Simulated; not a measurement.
Records of electronic-structure calculations.

```cif
data_sipb
_symmetry_space_group_name_H-M 'P6_3mc'
_symmetry_Int_Tables_number 186
_cell_length_a 4.3746
_cell_length_b 4.3746
_cell_length_c 7.2038
_cell_angle_alpha 90.000
_cell_angle_beta 90.000
_cell_angle_gamma 120.000
_cell_volume 119.39
loop_
_atom_site_label
_atom_site_type_symbol
_atom_site_symmetry_multiplicity
_atom_site_Wyckoff_symbol
_atom_site_fract_x
_atom_site_fract_y
_atom_site_fract_z
_atom_site_occupancy
Pb1 Pb 2 b 0.33333 0.66667 0.00024 1
Si1 Si 2 b 0.33333 0.66667 0.37476 1
_calc_subject 'SiPb (model cell, started as wurtzite): phonons and vibrational spectra'
_calc_method 'DFT r2SCAN, scalar-relativistic, plane waves, PAW'
_calc_program 'unnamed code'
_calc_settings_of_one_run 'cutoff 500 eV, 12×12×6 k-mesh, Methfessel-Paxton occupations, smearing width 0.2 eV'
_calc_cost '1 run, 7.1 min in all on 4 threads of Arm Neoverse V1, shared host (the runs of this entry)'
_calc_notes 'The structure was built from a prototype and need not be the compound’s stable phase. With no gap, or one that is small against the smearing, the frequencies hang on the k mesh and the smearing, most of all near Kohn anomalies. Spin-orbit coupling is left out, which can matter for the heavy elements here. The starting cell was built on a prototype and not taken from a measurement, so the phase need not exist. These are harmonic frequencies at zero temperature: anharmonic shifts, linewidths and thermal expansion are left out.'
_calc_space_group_within_0p01_a 'P6_3mc'
_calc_volume_per_atom '29.8 Å³'
_calc_electronic_character 'no gap on this mesh'
_calc_highest_optical_mode_at_the_zone_centre_no_lo_to_term '315 cm⁻¹'
_calc_lowest_optical_zone_centre_mode '32.9 cm⁻¹'
_calc_imaginary_modes_at_gamma_the_only_wavevector_solved 'none'
```

[Logs are printed without paths, hosts, clocks, repeated set-up lines and the standing remarks that a program may print on its own settings, such as how far it seeks lower states.]

[Hosts, paths, dates, database ids (printed as entryN), source tags and the programs' standing remarks are cut or masked in the printed files.]
